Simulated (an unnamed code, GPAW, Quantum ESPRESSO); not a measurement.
# Effective band structure of K2BrCl (Br on 50 % of the Cl sites, one arrangement), part 4 of 8

Wanted: the spectral function A(k,E) of K2BrCl (Br on 50 % of the Cl sites, one arrangement) along the parent's path.

unnamed code, Quantum ESPRESSO 7.5 and GPAW 26.7.0; DFT, LDA, plane-wave PAW, default files, scalar-relativistic (the session's first sound run).

So far, gap on the k-mesh (eV): step 3 (effective bands, LDA) 4.22; step 4 (with spin–orbit coupling, LDA spin-orbit) 4.09.

The structure was built from a prototype and need not be the compound's stable phase.

**5. The same cell in Quantum ESPRESSO**

This step: DFT, LDA, plane waves, ultrasoft GBRV pseudopotentials, scalar-relativistic (Quantum ESPRESSO 7.5).

The main run's cell is run in Quantum ESPRESSO, with other potentials, to see which digits hang on the program.

File scf.in:

```
&control
  calculation = 'scf'
  prefix = 'pes'
  outdir = './tmp'
  pseudo_dir = './pp'
  tprnfor = .true.
  tstress = .true.
/
&system
  ibrav = 0
  nat = 16
  ntyp = 3
  ecutwfc = 40.0
  ecutrho = 200.0
  occupations = 'smearing'
  nbnd = 91
  smearing = 'fd'
  degauss = 0.00147
/
&electrons
  conv_thr = 9.6e-08
  mixing_beta = 0.5
  electron_maxstep = 120
/
ATOMIC_SPECIES
K 39.0983 k_lda_v1.4.uspp.F.UPF
Br 79.9040 br_lda_v1.4.uspp.F.UPF
Cl 35.4500 cl_lda_v1.4.uspp.F.UPF
CELL_PARAMETERS angstrom
 0.000000000 -6.446470000 -6.446470000
 6.446470000 6.446470000 0.000000000
 6.446470000 0.000000000 6.446470000
ATOMIC_POSITIONS crystal
K 0.489126511 -0.003624496 -0.003624496
K 0.496375504 0.503624496 -0.010873489
K 0.496375504 -0.010873489 0.503624496
K 0.496375504 0.503624496 0.503624496
K 0.003624496 -0.003624496 -0.003624496
K 0.003624496 0.510873489 -0.003624496
K 0.003624496 -0.003624496 0.510873489
K 0.010873489 0.503624496 0.503624496
Br 0.250000000 0.250000000 0.250000000
Cl 0.250000000 0.750000000 0.250000000
Cl 0.250000000 0.250000000 0.750000000
Cl 0.250000000 0.750000000 0.750000000
Br 0.750000000 0.250000000 0.250000000
Br 0.750000000 0.750000000 0.250000000
Br 0.750000000 0.250000000 0.750000000
Cl 0.750000000 0.750000000 0.750000000
K_POINTS automatic
4 4 4 0 0 0
```

Started as:

```sh
$ OMP_NUM_THREADS=1 mpirun -n 4 pw.x -nk 4 -in scf.in > scf.out
```

What it wrote:

```text
Program PWSCF v.7.5 starts

     This program is part of the open-source Quantum ESPRESSO suite
     for quantum simulation of materials; please cite
         "P. Giannozzi et al., J. Phys.:Condens. Matter 21 395502 (2009);
         "P. Giannozzi et al., J. Phys.:Condens. Matter 29 465901 (2017);
         "P. Giannozzi et al., J. Chem. Phys. 152 154105 (2020);
          URL
     in publications or presentations arising from this work. More details at

     Parallel version (MPI & OpenMP), running on       4 processor cores
     Number of MPI processes:                 4
     Threads/MPI process:                     1

     MPI processes distributed on     1 nodes
     202554 MiB available memory on the printing compute node when the environment starts

     Current dimensions of program PWSCF are:
     Max number of different atomic species (ntypx) = 10
     Max number of k-points (npk) =  40000
     Max angular momentum in pseudopotentials (lmaxx) =  4
     Message from routine setup:
     using ibrav=0 with symmetry is DISCOURAGED, use correct ibrav instead

     K-points division:     npool     =       4
     Subspace diagonalization in iterative solution of the eigenvalue problem:
     a serial algorithm will be used

     G-vector sticks info
     --------------------
     sticks:   dense  smooth     PW     G-vecs:    dense   smooth      PW
     Sum        4081    3259    889               172575   123429   17573

     Using Slab Decomposition

     bravais-lattice index     =            0
     lattice parameter (alat)  =      17.2280  a.u.
     unit-cell volume          =    3615.7009 (a.u.)^3
     number of atoms/cell      =           16
     number of atomic types    =            3
     number of electrons       =       128.00
     number of Kohn-Sham states=           91
     kinetic-energy cutoff     =      40.0000  Ry
     charge density cutoff     =     200.0000  Ry
     scf convergence threshold =      9.6E-08
     mixing beta               =       0.5000
     number of iterations used =            8  plain     mixing
     Exchange-correlation=  SLA  PZ   NOGX NOGC
                           (   1   1   0   0   0   0   0)

     celldm(1)=  17.228038  celldm(2)=   0.000000  celldm(3)=   0.000000
     celldm(4)=   0.000000  celldm(5)=   0.000000  celldm(6)=   0.000000

     crystal axes: (cart. coord. in units of alat)
               a(1) = (   0.000000  -0.707107  -0.707107 )
               a(2) = (   0.707107   0.707107   0.000000 )
               a(3) = (   0.707107   0.000000   0.707107 )

     reciprocal axes: (cart. coord. in units 2 pi/alat)
               b(1) = (  0.707107 -0.707107 -0.707107 )
               b(2) = (  0.707107  0.707107 -0.707107 )
               b(3) = (  0.707107 -0.707107  0.707107 )

     PseudoPot. # 1 for K  read from file:
     ./pp/k_lda_v1.4.uspp.F.UPF
     Pseudo is Ultrasoft + core correction, Zval =  9.0
     Generated by new atomic code, or converted to UPF format
     Using radial grid of  841 points,  6 beta functions with:
                l(1) =   0
                l(2) =   0
                l(3) =   1
                l(4) =   1
                l(5) =   2
                l(6) =   2
     Q(r) pseudized with  6 coefficients,  rinner =    1.500   1.500   1.500
                                                       1.500   1.500

     PseudoPot. # 2 for Br read from file:
     ./pp/br_lda_v1.4.uspp.F.UPF
     Pseudo is Ultrasoft + core correction, Zval =  7.0
     Generated by new atomic code, or converted to UPF format
     Using radial grid of  879 points,  6 beta functions with:
                l(1) =   0
                l(2) =   0
                l(3) =   1
                l(4) =   1
                l(5) =   2
                l(6) =   2
     Q(r) pseudized with  8 coefficients,  rinner =    1.100   1.100   1.100
                                                       1.100   1.100

     PseudoPot. # 3 for Cl read from file:
     ./pp/cl_lda_v1.4.uspp.F.UPF
     Pseudo is Ultrasoft + core correction, Zval =  7.0
     Generated by new atomic code, or converted to UPF format
     Using radial grid of  909 points,  6 beta functions with:
                l(1) =   0
                l(2) =   0
                l(3) =   1
                l(4) =   1
                l(5) =   2
                l(6) =   2
     Q(r) pseudized with  8 coefficients,  rinner =    1.300   1.300   1.300
                                                       1.300   1.300

     atomic species   valence    mass     pseudopotential
     K                 9.00    39.09830     K ( 1.00)
     Br                7.00    79.90400     Br( 1.00)
     Cl                7.00    35.45000     Cl( 1.00)

     48 Sym. Ops., with inversion, found (42 have fractional translation)

   Cartesian axes

     site n.     atom                  positions (alat units)
         1        K      tau(   1) = (  -0.0051258  -0.3484276  -0.3484276  )
         2        K      tau(   2) = (   0.3484276   0.0051258  -0.3586792  )
         3        K      tau(   3) = (   0.3484276  -0.3586792   0.0051258  )
         4        K      tau(   4) = (   0.7122326   0.0051258   0.0051258  )
         5        K      tau(   5) = (  -0.0051258  -0.0051258  -0.0051258  )
         6        K      tau(   6) = (   0.3586792   0.3586792  -0.0051258  )
         7        K      tau(   7) = (   0.3586792  -0.0051258   0.3586792  )
         8        K      tau(   8) = (   0.7122326   0.3484276   0.3484276  )
         9        Br     tau(   9) = (   0.3535534   0.0000000   0.0000000  )
        10        Cl     tau(  10) = (   0.7071068   0.3535534   0.0000000  )
        11        Cl     tau(  11) = (   0.7071068   0.0000000   0.3535534  )
        12        Cl     tau(  12) = (   1.0606602   0.3535534   0.3535534  )
        13        Br     tau(  13) = (   0.3535534  -0.3535534  -0.3535534  )
        14        Br     tau(  14) = (   0.7071068   0.0000000  -0.3535534  )
        15        Br     tau(  15) = (   0.7071068  -0.3535534   0.0000000  )
        16        Cl     tau(  16) = (   1.0606602   0.0000000   0.0000000  )

     number of k points=     8  Fermi-Dirac smearing, width (Ry)=  0.0015
                       cart. coord. in units 2pi/alat
        k(    1) = (   0.0000000   0.0000000   0.0000000), wk =   0.0312500
        k(    2) = (   0.1767767  -0.1767767   0.1767767), wk =   0.2500000
        k(    3) = (  -0.3535534   0.3535534  -0.3535534), wk =   0.1250000
        k(    4) = (   0.3535534   0.0000000   0.0000000), wk =   0.1875000
        k(    5) = (  -0.1767767   0.5303301  -0.5303301), wk =   0.7500000
[...]

     total energy              =    -777.25852329 Ry
     estimated scf accuracy    <       0.00844573 Ry

     iteration #  4     ecut=    40.00 Ry     beta= 0.50
     Davidson diagonalization with overlap
     c_bands:  2 eigenvalues not converged
     ethr =  6.60E-06,  avg # of iterations = 15.1

     negative rho (up, down):  5.167E-02 0.000E+00

     total energy              =    -777.26027998 Ry
     estimated scf accuracy    <       0.00213102 Ry

     iteration #  5     ecut=    40.00 Ry     beta= 0.50
     Davidson diagonalization with overlap
     ethr =  1.66E-06,  avg # of iterations = 13.4

     negative rho (up, down):  5.170E-02 0.000E+00

     total energy              =    -777.26025748 Ry
     estimated scf accuracy    <       0.00037321 Ry

     iteration #  6     ecut=    40.00 Ry     beta= 0.50
     Davidson diagonalization with overlap
     ethr =  2.92E-07,  avg # of iterations =  3.6

     negative rho (up, down):  5.166E-02 0.000E+00

     total energy              =    -777.26040440 Ry
     estimated scf accuracy    <       0.00005186 Ry

     iteration #  7     ecut=    40.00 Ry     beta= 0.50
     Davidson diagonalization with overlap
     ethr =  4.05E-08,  avg # of iterations =  5.6

     negative rho (up, down):  5.158E-02 0.000E+00

     total energy              =    -777.26042680 Ry
     estimated scf accuracy    <       0.00000064 Ry

     iteration #  8     ecut=    40.00 Ry     beta= 0.50
     Davidson diagonalization with overlap
     ethr =  5.04E-10,  avg # of iterations = 13.2

     negative rho (up, down):  5.157E-02 0.000E+00

     total energy              =    -777.26042929 Ry
     estimated scf accuracy    <       0.00000126 Ry

     iteration #  9     ecut=    40.00 Ry     beta= 0.50
     Davidson diagonalization with overlap
     ethr =  5.04E-10,  avg # of iterations =  3.1

     negative rho (up, down):  5.156E-02 0.000E+00

     End of self-consistent calculation

          k = 0.0000 0.0000 0.0000 ( 15473 PWs)   bands (ev):

   -26.4523 -26.4438 -26.4435 -26.4435 -26.4435 -26.4410 -26.4410 -26.4410
   -11.6659 -11.6659 -11.6659 -11.6645 -11.4599 -11.3541 -11.3541 -11.3541
   -10.2398 -10.2353 -10.2353 -10.1620 -10.1620 -10.1620 -10.1590 -10.1590
   -10.1590 -10.1193 -10.1193 -10.1193 -10.1190 -10.1190 -10.1177 -10.1177
   -10.1177 -10.1101 -10.1101 -10.1101  -9.8814  -9.8771  -9.8771  -9.8771
    -0.5060  -0.4884  -0.4884  -0.4884  -0.1043  -0.1043  -0.0156   0.1838
     0.1838   0.1838   0.1907   0.1907   0.1907   0.4314   0.4314   0.5419
     0.5419   0.5419   0.6573   0.6573   0.6573   0.8755   0.8755   0.8755
     5.0977   6.5886   6.5918   6.5918   7.4106   7.4106   7.4106   7.4204
     8.1115   8.1115   8.1115   8.4535   8.4535   8.4535   8.6846   8.8123
     8.8123   8.8123   9.3454   9.3454  10.0713  10.0713  10.2456  10.2984
    10.2988  10.2989  10.5502

          k = 0.1768-0.1768 0.1768 ( 15472 PWs)   bands (ev):

   -26.4511 -26.4448 -26.4434 -26.4431 -26.4431 -26.4414 -26.4414 -26.4413
   -11.6478 -11.6394 -11.6388 -11.6388 -11.4796 -11.3977 -11.3953 -11.3953
   -10.2130 -10.2079 -10.2079 -10.1552 -10.1552 -10.1526 -10.1327 -10.1326
   -10.1326 -10.1251 -10.1251 -10.1238 -10.1232 -10.1219 -10.1219 -10.1158
   -10.1158 -10.1113 -10.1113 -10.0739  -9.9195  -9.9164  -9.9164  -9.9093
[...]
9.9877  10.2266  10.2471

          k =-0.3536 0.3536-0.3536 ( 15406 PWs)   bands (ev):

[...]
9.9678   9.9679  10.0914

          k = 0.3536 0.0000 0.0000 ( 15465 PWs)   bands (ev):

[...]
10.0877  10.1148  10.2048

          k =-0.1768 0.5303-0.5303 ( 15446 PWs)   bands (ev):

[...]
9.8959   9.9137  10.1099

          k = 0.0000 0.3536-0.3536 ( 15421 PWs)   bands (ev):

[...]
9.8570   9.8846  10.0561

          k =-0.7071 0.0000 0.0000 ( 15444 PWs)   bands (ev):

[...]
9.8222   9.8227   9.8940

          k = 0.0000 0.3536-0.7071 ( 15448 PWs)   bands (ev):

[...]
-10.1439 -10.1439 -10.1409 -10.1409 -10.1225 -10.1225 -10.1201 -10.1201
   -10.0006 -10.0006  -9.9957  -9.9957  -9.9945  -9.9945  -9.9881  -9.9881
    -0.2155  -0.2155  -0.1533  -0.1533  -0.1125  -0.1125  -0.0867  -0.0867
     0.1092   0.1092   0.1727   0.1727   0.2563   0.2563   0.3605   0.3605
     0.5162   0.5162   0.5397   0.5397   0.6178   0.6178   0.7434   0.7434
     6.9174   6.9174   6.9716   6.9716   7.5858   7.5858   7.6818   7.6818
     7.9280   7.9280   8.1123   8.1123   8.1927   8.1927   8.2516   8.2516
     9.4052   9.4052   9.4307   9.4307   9.7122   9.7128   9.7601   9.7603
     9.9415   9.9478   9.9479

     the Fermi energy is     1.3996 ev

!    total energy              =    -777.26042953 Ry
     estimated scf accuracy    <       0.00000001 Ry
     smearing contrib. (-TS)   =      -0.00000000 Ry
     internal energy E=F+TS    =    -777.26042953 Ry

     The total energy is F=E-TS. E is the sum of the following terms:
     one-electron contribution =    -241.25174216 Ry
     hartree contribution      =     157.48035688 Ry
     xc contribution           =    -212.39580248 Ry
     ewald contribution        =    -481.09324177 Ry

     convergence has been achieved in   9 iterations

     negative rho (up, down):  5.156E-02 0.000E+00

     Forces acting on atoms (cartesian axes, Ry/au):

     atom    1 type  1   force =    -0.00035807    0.00035807    0.00035807
     atom    2 type  1   force =    -0.00035807    0.00035807   -0.00035807
     atom    3 type  1   force =    -0.00035807   -0.00035807    0.00035807
     atom    4 type  1   force =     0.00035807    0.00035807    0.00035807
     atom    5 type  1   force =    -0.00035807   -0.00035807   -0.00035807
     atom    6 type  1   force =     0.00035807    0.00035807   -0.00035807
     atom    7 type  1   force =     0.00035807   -0.00035807    0.00035807
     atom    8 type  1   force =     0.00035807   -0.00035807   -0.00035807
     atom    9 type  2   force =    -0.00000000   -0.00000000    0.00000000
     atom   10 type  3   force =    -0.00000000    0.00000000    0.00000000
     atom   11 type  3   force =    -0.00000000   -0.00000000   -0.00000000
     atom   12 type  3   force =    -0.00000000   -0.00000000    0.00000000
     atom   13 type  2   force =    -0.00000000    0.00000000   -0.00000000
     atom   14 type  2   force =    -0.00000000    0.00000000   -0.00000000
     atom   15 type  2   force =    -0.00000000   -0.00000000    0.00000000
     atom   16 type  3   force =     0.00000000   -0.00000000    0.00000000

     Total force =     0.001754     Total SCF correction =     0.000212
     SCF correction compared to forces is large: reduce conv_thr to get better values

     Computing stress (Cartesian axis) and pressure

     negative rho (up, down):  5.156E-02 0.000E+00
          total   stress  (Ry/bohr**3)                   (kbar)     P=      -24.34
  -0.00016549  -0.00000000  -0.00000000          -24.34       -0.00       -0.00
  -0.00000000  -0.00016549  -0.00000000           -0.00      -24.34       -0.00
  -0.00000000  -0.00000000  -0.00016549           -0.00       -0.00      -24.34

     XML data file, charge density, pseudopotentials, collected wavefunctions

     Called by init_run:

     Called by electrons:

     Called by c_bands:

     Called by *egterg:

     Called by h_psi:

     General routines

     Parallel routines

=------------------------------------------------------------------------------=
   JOB DONE.
=------------------------------------------------------------------------------=
```

Hardware: 4 MPI ranks of Arm Neoverse V2, shared host.

Numbers from this step:

| Quantity | Value |
| --- | --- |
| free energy | -10575.1669 eV |
| Fermi energy | 1.400 eV |
| pressure | -2.434 GPa |
| gap on the k-mesh | 4.222 eV |

The run ends at a pressure of -2.43 GPa, with forces up to 0.016 eV/Å.

(Continued in part 5 of 8.)

[Logs are printed without paths, hosts, clocks, repeated set-up lines and the standing remarks that a program may print on its own settings, such as how far it seeks lower states.]

[Hosts, paths, dates, database ids (printed as entryN), source tags and the programs' standing remarks are cut or masked in the printed files.]

[Maps of the electrostatic potential energy from the unnamed code leave out the sawtooth potential of an applied field or a dipole correction, so their vacuum need not be flat; work functions include it.]
